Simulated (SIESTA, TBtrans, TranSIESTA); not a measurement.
# Rh(111) with the stacking steps - + - + -: electron transport

A study of how the conductance of Rh(111) with the stacking steps - + - + - changes with the level of theory. The current runs along the third cell vector; the first and last atoms are layers of the leads.

Method: PBE, numerical atomic orbitals (DZP), PseudoDojo norm-conserving files converted to PSML; other levels are named step by step, in the first sound run; inputs show where later runs differ, in SIESTA 5.4.2, TranSIESTA 5.4.2 and TBtrans 5.4.2.

**1. Set-up**

The cell holds 18 atoms: 18 Rh. Its edges and angles: a = 2.708 Å, b = 2.708 Å, c = 39.803 Å, α = 90.0°, β = 90.0°, γ = 60.0°. Regions: left electrode layer, 3 atoms (3 Rh); scattering region, 12 atoms (12 Rh); right electrode layer, 3 atoms (3 Rh). The structure's axis is c.

Structure file:

```cif
data_structure
_symmetry_space_group_name_H-M 'P 1'
_symmetry_Int_Tables_number 1
_cell_length_a 2.7082
_cell_length_b 2.7082
_cell_length_c 39.8025
_cell_angle_alpha 90.000
_cell_angle_beta 90.000
_cell_angle_gamma 60.000
_cell_volume 252.82
loop_
_atom_site_label
_atom_site_type_symbol
_atom_site_fract_x
_atom_site_fract_y
_atom_site_fract_z
_atom_site_occupancy
Rh1 Rh 0.00000 0.00000 0.02778 1
Rh2 Rh 0.33333 0.33333 0.08333 1
Rh3 Rh 0.66667 0.66667 0.13889 1
Rh4 Rh 0.00000 0.00000 0.19444 1
Rh5 Rh 0.33333 0.33333 0.25000 1
Rh6 Rh 0.66667 0.66667 0.30556 1
Rh7 Rh 0.33333 0.33333 0.36111 1
Rh8 Rh 0.66667 0.66667 0.41667 1
Rh9 Rh 0.33333 0.33333 0.47222 1
Rh10 Rh 0.66667 0.66667 0.52778 1
Rh11 Rh 0.33333 0.33333 0.58333 1
Rh12 Rh 0.66667 0.66667 0.63889 1
Rh13 Rh 0.00000 0.00000 0.69444 1
Rh14 Rh 0.33333 0.33333 0.75000 1
Rh15 Rh 0.66667 0.66667 0.80556 1
Rh16 Rh 0.00000 0.00000 0.86111 1
Rh17 Rh 0.33333 0.33333 0.91667 1
Rh18 Rh 0.66667 0.66667 0.97222 1
```

**2. Bulk run of the lead**

The half-infinite leads enter through self-energies, which come from the Hamiltonian of one bulk principal layer. This run also gives the lead's Fermi level, to which the junction is matched.

Input file ELEC.fdf:

```
SystemLabel ELEC
NumberOfAtoms 3
NumberOfSpecies 1
%block ChemicalSpeciesLabel
  1 45 Rh
%endblock ChemicalSpeciesLabel
LatticeConstant 1.0 Ang
%block LatticeVectors
  2.708219 0.000000 0.000000
  1.354109 2.345386 0.000000
  0.000000 0.000000 6.633755
%endblock LatticeVectors
AtomicCoordinatesFormat Ang
%block AtomicCoordinatesAndAtomicSpecies
  0.000000 0.000000 1.105626 1
  1.354109 0.781795 3.316877 1
  2.708219 1.563591 5.528129 1
%endblock AtomicCoordinatesAndAtomicSpecies
XC.Functional GGA
XC.Authors PBE
PAO.BasisSize DZP
PAO.EnergyShift 0.01 Ry
PAO.SplitNorm 0.15
Mesh.Cutoff 300 Ry
ElectronicTemperature 300 K
Spin non-polarized
MaxSCFIterations 200
SCF.MustConverge true
SCF.DM.Tolerance 0.0001
SCF.H.Tolerance 0.001 eV
SCF.Mixer.Method Pulay
SCF.Mixer.Weight 0.05
SCF.Mixer.History 10
WriteMullikenPop 1
%block kgrid.MonkhorstPack
  10 0 0 0.0
  0 10 0 0.0
  0 0 14 0.0
%endblock kgrid.MonkhorstPack
Diag.ParallelOverK true
TS.HS.Save true
TS.DE.Save true
```

Launch:

```console
> OMP_NUM_THREADS=1 mpirun -n 4 siesta ELEC.fdf > dzp.lead.out
```

The log of the run:

```text
[set-up: chosen lines alone; mixer, timer, moment and ruler lines and repeats of a warning are left out throughout]
                           *  WELCOME TO SIESTA  *
reinit: Reading from file ELEC.fdf
reinit: System Label: ELEC
Semicore shell(s) with  8 electrons included in the valence for Rh
%block PAO.Basis                 # Define Basis set
# WARNING: This information might be incomplete!
Rh                    5                    # Species label, number of l-shells
 n=4   0   1                         # n, l, Nzeta
   2.635
   1.000
 n=5   0   2                         # n, l, Nzeta
   7.297      5.403
   1.000      1.000
 n=4   1   1                         # n, l, Nzeta
   2.985
   1.000
 n=5   1   1                         # n, l, Nzeta
   7.297
   1.000
 n=4   2   2                         # n, l, Nzeta
   4.772      3.173
   1.000      1.000
%endblock PAO.Basis
siesta: System type = bulk
initatomlists: Number of atoms, orbitals, and projectors:      3    57    54
redata: Spin configuration                          = none
redata: Mesh Cutoff                                 =   300.0000 Ry
redata: Max. number of SCF Iter                     =      200
Total number of electrons:    51.000000
siesta: k-grid: Number of k-points = 760
Attempting to read DM from file... Failed...
InitMesh: MESH = 30 x 30 x 72 = 64800
InitMesh: Mesh cutoff (required, used) =   300.000   325.573 Ry
[...]
iscf     Eharris(eV)        E_KS(eV)     FreeEng(eV)     dDmax    Ef(eV) dHmax(eV)
   scf:    1    -9536.334868    -9563.842358    -9563.849145  0.559254 -0.648019  9.566516
   scf:    2    -9567.253919    -9565.577622    -9565.584990  0.073238 -0.929451  8.491015
   scf:    3    -9574.593827    -9571.984480    -9571.993461  0.518503 -3.214007  0.125764
   scf:    4    -9571.987382    -9571.987808    -9571.996685  0.014478 -3.147985  0.137288
   scf:    5    -9571.989021    -9571.988486    -9571.997355  0.004695 -3.218385  0.022089
   scf:    6    -9571.988546    -9571.988521    -9571.997395  0.000928 -3.219198  0.011329
   scf:    7    -9571.988513    -9571.988519    -9571.997402  0.000516 -3.223856  0.000769
   scf:    8    -9571.988502    -9571.988511    -9571.997399  0.000321 -3.226416  0.005900
   scf:    9    -9571.988524    -9571.988518    -9571.997402  0.000343 -3.224550  0.000084
mix: Pulay -- inversion failed, > SVD [rank/size] 3 / 8
   scf:   10    -9571.988519    -9571.988518    -9571.997402  0.000008 -3.224629  0.000134
SCF Convergence by DM+H criterion
max |DM_out - DM_in|         :     0.0000082676
max |H_out - H_in|      (eV) :     0.0001336994
SCF cycle converged after 10 iterations
[...]
siesta: E_KS(eV) =            -9571.9885
[...]
Max    0.000007    constrained
[...]
siesta: Final energy (eV):
siesta:  Band Struct. =   -1559.755753
siesta:       Kinetic =    3160.759350
siesta:       Hartree =    1565.906330
siesta:         Edftu =       0.000000
siesta:       Eso     =       0.000000
siesta:    Ext. field =       0.000000
siesta:         Exch. =   -1450.779337
siesta:         Corr. =     -92.294585
siesta:     Bulk bias =       0.000000
siesta:   Exch.-corr. =   -1543.073922
siesta:  Ion-electron =   -6573.194441
siesta:       Ion-ion =   -6182.385835
siesta:       Ekinion =       0.000000
siesta: D3 dispersion =       0.000000
siesta:         Total =   -9571.988518
siesta:         Fermi =      -3.224629
[...]
WARNING: BASIS_ENTHALPY and BASIS_HARRIS_ENTHALPY files are deprecated. They will be removed in future releases.
[...]
Mulliken Atomic Populations:
Atom #   charge [q] valence [e]  Species
     1     0.000000   17.000000  Rh
     2     0.000000   17.000000  Rh
     3    -0.000000   17.000000  Rh
--------------------
 Total     0.000000
[...]
Job completed
Job completed
```

The job ended after 12 s (4 MPI ranks of Arm Neoverse V1, shared host; peak memory 0.68 GiB).

This step gave:

* free energy: -9571.9974 eV
* Fermi energy: -3.225 eV
* orbitals: 57
* largest coupling past the next principal layer: 0 eV

SIESTA lists orbital radii in bohr. The longest on the lead's atoms, 7.30 bohr, is 3.86 Å, so two such orbitals overlap up to 7.72 Å; the nearest atoms of layers two apart are 8.98 Å apart. The projectors of the pseudopotentials let the Hamiltonian reach a little farther than the overlap.

The open system couples each principal layer to its neighbours alone. The stored Hamiltonian has no element past the next layer.

**3. The junction at zero bias, case PBE, DZP**

This step: PBE, numerical atomic orbitals (DZP), PseudoDojo norm-conserving files converted to PSML; open system by non-equilibrium Green functions (TranSIESTA 5.4.2).

Now the junction itself. A periodic cycle gives a start, then the density is found from Green functions with open boundaries, summed on a complex contour that starts below the deepest valence shell.

Input file DEV.fdf:

```
SystemLabel DEV
NumberOfAtoms 18
NumberOfSpecies 1
%block ChemicalSpeciesLabel
  1 45 Rh
%endblock ChemicalSpeciesLabel
LatticeConstant 1.0 Ang
%block LatticeVectors
  2.708219 0.000000 0.000000
  1.354109 2.345386 0.000000
  0.000000 0.000000 39.802528
%endblock LatticeVectors
AtomicCoordinatesFormat Ang
%block AtomicCoordinatesAndAtomicSpecies
  0.000000 0.000000 1.105626 1
  1.354109 0.781795 3.316877 1
  2.708219 1.563591 5.528129 1
  0.000000 0.000000 7.739380 1
  1.354109 0.781795 9.950632 1
  2.708219 1.563591 12.161883 1
  1.354109 0.781795 14.373135 1
  2.708219 1.563591 16.584386 1
  1.354109 0.781795 18.795638 1
  2.708219 1.563591 21.006890 1
  1.354109 0.781795 23.218141 1
  2.708219 1.563591 25.429393 1
  0.000000 0.000000 27.640644 1
  1.354109 0.781795 29.851896 1
  2.708219 1.563591 32.063147 1
  0.000000 0.000000 34.274399 1
  1.354109 0.781795 36.485650 1
  2.708219 1.563591 38.696902 1
%endblock AtomicCoordinatesAndAtomicSpecies
XC.Functional GGA
XC.Authors PBE
PAO.BasisSize DZP
PAO.EnergyShift 0.01 Ry
PAO.SplitNorm 0.15
Mesh.Cutoff 300 Ry
ElectronicTemperature 300 K
Spin non-polarized
MaxSCFIterations 200
SCF.MustConverge true
SCF.DM.Tolerance 0.002
SCF.H.Tolerance 0.03 eV
TS.SCF.DM.Tolerance 0.0001
TS.SCF.H.Tolerance 2.205e-04 Ry
SCF.Mixer.Method Pulay
SCF.Mixer.Weight 0.05
SCF.Mixer.History 10
WriteMullikenPop 1
%block kgrid.MonkhorstPack
  10 0 0 0.0
  0 10 0 0.0
  0 0 2 0.0
%endblock kgrid.MonkhorstPack
%block TS.Elecs
  Left
  Right
%endblock TS.Elecs
%block TS.Elec.Left
  HS ELEC.TSHS
  DM-init bulk
  chemical-potential Left
  semi-inf-direction -A3
  electrode-position 1
  bulk true
  Eta 0.0001 eV
  Out-of-core true
  tbt.Out-of-core false
%endblock TS.Elec.Left
%block TS.Elec.Right
  HS ELEC.TSHS
  DM-init bulk
  chemical-potential Right
  semi-inf-direction +A3
  electrode-position end -1
  bulk true
  Eta 0.0001 eV
  Out-of-core true
  tbt.Out-of-core false
%endblock TS.Elec.Right
%block TS.ChemPots
  Left
  Right
%endblock TS.ChemPots
%block TS.ChemPot.Left
  mu V/2
  contour.eq
    begin
      C-Left
      T-Left
    end
%endblock TS.ChemPot.Left
%block TS.Contour.C-Left
  part circle
  from -100.0 eV + V/2 to -10 kT + V/2
  points 40
  method g-legendre
%endblock TS.Contour.C-Left
%block TS.Contour.T-Left
  part tail
  from prev to inf
  points 10
  method g-fermi
%endblock TS.Contour.T-Left
%block TS.ChemPot.Right
  mu -V/2
  contour.eq
    begin
      C-Right
      T-Right
    end
%endblock TS.ChemPot.Right
%block TS.Contour.C-Right
  part circle
  from -100.0 eV - V/2 to -10 kT - V/2
  points 40
  method g-legendre
%endblock TS.Contour.C-Right
%block TS.Contour.T-Right
  part tail
  from prev to inf
  points 10
  method g-fermi
%endblock TS.Contour.T-Right
TS.Elecs.Neglect.Principal true
TS.Contours.Eq.Pole 2.5 eV
%block TS.Contours.nEq
  neq
%endblock TS.Contours.nEq
%block TS.Contour.nEq.neq
  part line
  from -|V|/2 - 5 kT to |V|/2 + 5 kT
  delta 0.02 eV
  method mid-rule
%endblock TS.Contour.nEq.neq
Diag.ParallelOverK true
SaveElectrostaticPotential true
DM.UseSaveDM true
SolutionMethod transiesta
TS.Voltage 0 eV
TS.SCF.dQ.Converge false
TS.Contours.nEq.Eta 0.005 eV
```

Launch:

```console
> OMP_NUM_THREADS=1 mpirun -n 4 siesta DEV.fdf > dzp.scf0.out
```

The log of the run:

```text
[set-up: chosen lines alone; mixer, timer, moment and ruler lines and repeats of a warning are left out throughout]
                           *  WELCOME TO SIESTA  *
reinit: Reading from file DEV.fdf
reinit: System Label: DEV
Semicore shell(s) with  8 electrons included in the valence for Rh
# WARNING: This information might be incomplete!
siesta: System type = bulk
initatomlists: Number of atoms, orbitals, and projectors:     18   342   324
redata: Spin configuration                          = none
redata: Mesh Cutoff                                 =   300.0000 Ry
redata: Max. number of SCF Iter                     =      200
Total number of electrons:   306.000000
siesta: k-grid: Number of k-points = 116
Electrode: Left has very few k-points in the semi-infinite direction, at least 20 is recommended.
ts: Voltage                                         =    0.0000 Volts
ts: Electronic temperature                          =  300.000000 K
ts: Solution method                                 =    BTD
ts:           >> Electrodes <<
ts: >> Left
ts:   Semi-infinite direction for electrode         = negative wrt. E3
ts:   Chemical shift                                =    0.000000 eV
ts:   Electronic temperature                        =  300.000000 K
ts:   Bulk H, S in electrode region                 =    T
ts: >> Right
ts:   Semi-infinite direction for electrode         = positive wrt. E3
ts:   Chemical shift                                =    0.000000 eV
ts:   Electronic temperature                        =  300.000000 K
ts:   Bulk H, S in electrode region                 =    T
ts:            >> Residual contour <<
ts:    Number of poles                              =   16
ts:          >> Equilibrium contour <<
 Left principal cell is perfect!
 Right principal cell is perfect!
Attempting to read DM, EDM from TSDE file... Failed...
Attempting to read DM from file... Failed...
transiesta: Initialization run using siesta
InitMesh: MESH = 30 x 30 x 432 = 388800
InitMesh: Mesh cutoff (required, used) =   300.000   325.573 Ry
[...]
iscf     Eharris(eV)        E_KS(eV)     FreeEng(eV)     dDmax    Ef(eV) dHmax(eV)
   scf:    1   -57188.701196   -57373.170809   -57373.222545  0.575237 -0.606586 76.000418
   scf:    2   -33773.755742   -49693.329461   -49693.364508  0.653842 -2.496179**********
   scf:    3   -56117.013422   -57330.665714   -57330.717183  0.655988 -0.880367145.256696
   scf:    4   -57271.040307   -57305.902898   -57305.955417  0.054256 -0.902101192.663061
   scf:    5   -57132.195583   -57342.978044   -57343.031152  0.358046 -2.623475145.266667
   scf:    6   -56958.649165   -57191.610467   -57191.663461  0.222377 -3.872951322.187268
   scf:    7   -57457.857753   -57344.722268   -57344.781113  0.171310 -4.420923197.846709
   scf:    8   -57357.134405   -57351.035498   -57351.094255  0.005350 -4.427418191.118366
   scf:    9   -57418.592815   -57387.561609   -57387.620669  0.028205 -4.403809141.527295
   scf:   10   -57425.427809   -57408.127516   -57408.187815  0.016664 -4.377817102.875265
   scf:   11   -57409.136486   -57408.633379   -57408.693741  0.000654 -4.377647101.782612
   scf:   12   -57427.052588   -57431.458507   -57431.523326  0.054538 -4.327927  9.532252
[... 44 further cycles ...]
ts-scf:   28   -64903.541686   -64903.527985   -64903.527985  0.000433 -4.414038  0.022464
ts-q:         D        E1        C1        E2        C2         dQ
ts-q:   203.492    50.493     0.506    50.493     0.508 -0.617E-03
ts-scf:   29   -64903.511575   -64903.519888   -64903.519888  0.000911 -4.414038  0.021422
ts-q:   203.493    50.493     0.506    50.493     0.508 -0.484E-03
ts-scf:   30   -64903.541409   -64903.530570   -64903.530570  0.000925 -4.414038  0.016764
ts-q:   203.493    50.493     0.506    50.493     0.507 -0.557E-03
ts-scf:   31   -64903.501776   -64903.516219   -64903.516219  0.000753 -4.414038  0.005191
ts-q:   203.493    50.493     0.506    50.493     0.508 -0.289E-03
ts-scf:   32   -64903.532456   -64903.524175   -64903.524175  0.000212 -4.414038  0.011005
ts-q:   203.493    50.493     0.506    50.493     0.507 -0.363E-03
ts-scf:   33   -64903.518551   -64903.521408   -64903.521408  0.000094 -4.414038  0.008355
ts-q:   203.493    50.493     0.506    50.493     0.507 -0.437E-03
ts-scf:   34   -64903.508977   -64903.515237   -64903.515237  0.000287 -4.414038  0.007386
ts-q:   203.493    50.493     0.506    50.493     0.507 -0.407E-03
ts-scf:   35   -64903.516526   -64903.515864   -64903.515864  0.000140 -4.414038  0.009328
ts-q:   203.493    50.493     0.506    50.493     0.507 -0.319E-03
ts-scf:   36   -64903.504389   -64903.510073   -64903.510073  0.000350 -4.414038  0.004508
ts-q:   203.493    50.493     0.506    50.493     0.507 -0.260E-03
ts-scf:   37   -64903.524271   -64903.517136   -64903.517136  0.000164 -4.414038  0.002452
ts-q:   203.493    50.493     0.506    50.493     0.507 -0.157E-03
ts-scf:   38   -64903.534884   -64903.525948   -64903.525948  0.000421 -4.414038  0.003916
ts-q:   203.493    50.493     0.506    50.493     0.507 -0.185E-03
ts-scf:   39   -64903.522902   -64903.524442   -64903.524442  0.000069 -4.414038  0.002808
SCF Convergence by DM+H criterion
max |DM_out - DM_in|         :     0.0000688815
max |H_out - H_in|      (eV) :     0.0028084022
     Q(TS) - Q(dev)          :    -0.0001849348
SCF cycle converged after 39 iterations
[...]
siesta: E_KS(eV) =           -57431.6821
[...]
Max    0.129644    constrained
[...]
Max    0.082225    constrained
[...]
transiesta: Charge distribution, target =    306.00000
Total charge                  [Q]  :    305.99982
Device                        [D]  :    203.49315
Left                          [E1] :    50.49311
Left                 / device [C1] :     0.50624
Right                         [E2] :    50.49311
Right                / device [C2] :     0.50731
Other                         [O]  :      0.50689
Excess charge                [dQ]  : -1.84935E-04
[...]
siesta: Final energy (eV):
siesta:  Band Struct. =   -9728.388121
siesta:       Kinetic =   18966.893936
siesta:       Hartree =    9026.008083
siesta:         Edftu =       0.000000
siesta:       Eso     =       0.000000
siesta:    Ext. field =       0.000000
siesta:         Exch. =   -8704.840789
siesta:         Corr. =    -553.784553
siesta:     Bulk bias =       0.000000
siesta:   Exch.-corr. =   -9258.625341
siesta:  Ion-electron =  -39072.235237
siesta:       Ion-ion =  -37093.723503
siesta:       Ekinion =       0.000000
siesta: D3 dispersion =       0.000000
siesta:         Total =  -57431.682062
ts:         E-dN  =       0.000000
ts:     Band Stru =   -6496.358587
ts:       Kinetic =   12651.149939
ts:      Ion-elec =  -40228.333620
ts:         Total =  -64903.524442
siesta:         Fermi =      -4.414038
siesta: Atomic forces (eV/Ang):
siesta:      1    0.000000    0.000000    0.000257
siesta:      2    0.000002    0.000001   -0.059235
siesta:      3   -0.000006   -0.000004   -0.129644
siesta:      4   -0.000003   -0.000002    0.042891
siesta:      5    0.000002    0.000002   -0.023173
siesta:      6   -0.000069   -0.000041   -0.071365
siesta:      7    0.000042    0.000025    0.082094
siesta:      8   -0.000017   -0.000011   -0.004152
siesta:      9    0.000018    0.000012    0.004165
siesta:     10   -0.000042   -0.000026   -0.082225
siesta:     11    0.000069    0.000041    0.071414
siesta:     12   -0.000002   -0.000001    0.023583
siesta:     13    0.000004    0.000002   -0.040470
siesta:     14    0.000002    0.000001    0.012504
siesta:     15   -0.000004   -0.000003    0.014552
siesta:     16    0.000006    0.000003    0.099904
siesta:     17    0.000001    0.000001    0.058659
siesta:     18   -0.000001   -0.000001    0.000226
siesta: ----------------------------------------
siesta:    Tot    0.000001   -0.000000   -0.000013
[...]
WARNING: BASIS_ENTHALPY and BASIS_HARRIS_ENTHALPY files are deprecated. They will be removed in future releases.
[...]
Mulliken Atomic Populations:
Atom #   charge [q] valence [e]  Species
     1    -0.000000   17.000000  Rh
     2     0.000026   16.999974  Rh
     3     0.000301   16.999699  Rh
     4    -0.000923   17.000923  Rh
     5     0.007134   16.992866  Rh
     6    -0.004161   17.004161  Rh
     7    -0.002563   17.002563  Rh
     8     0.000284   16.999716  Rh
     9     0.000283   16.999717  Rh
    10    -0.002556   17.002556  Rh
    11    -0.004161   17.004161  Rh
    12     0.007180   16.992820  Rh
    13    -0.001580   17.001580  Rh
    14     0.000873   16.999127  Rh
    15     0.000260   16.999740  Rh
    16    -0.000276   17.000276  Rh
    17     0.000064   16.999936  Rh
    18    -0.000000   17.000000  Rh
--------------------
 Total     0.000185
[...]
Job completed
Job completed
```

It took 8.4 min on 4 MPI ranks; peak memory 1.1 GiB.

Numbers from this step:

- orbitals: 342
- excess charge of the open region: -1.85e-4 e

The open region is not held to a fixed charge; it ends 1.8e-4 electron under neutrality, which is small.

(Continued in part 2 of 3.)

[Logs are printed without paths, hosts, clocks, repeated set-up lines and the standing remarks that a program may print on its own settings, such as how far it seeks lower states.]

[Hosts, paths, dates, database ids (printed as entryN), source tags and the programs' standing remarks are cut or masked in the printed files.]

[The hand estimate by Mott's formula is printed only where it lies within 25 % of the full integral.]
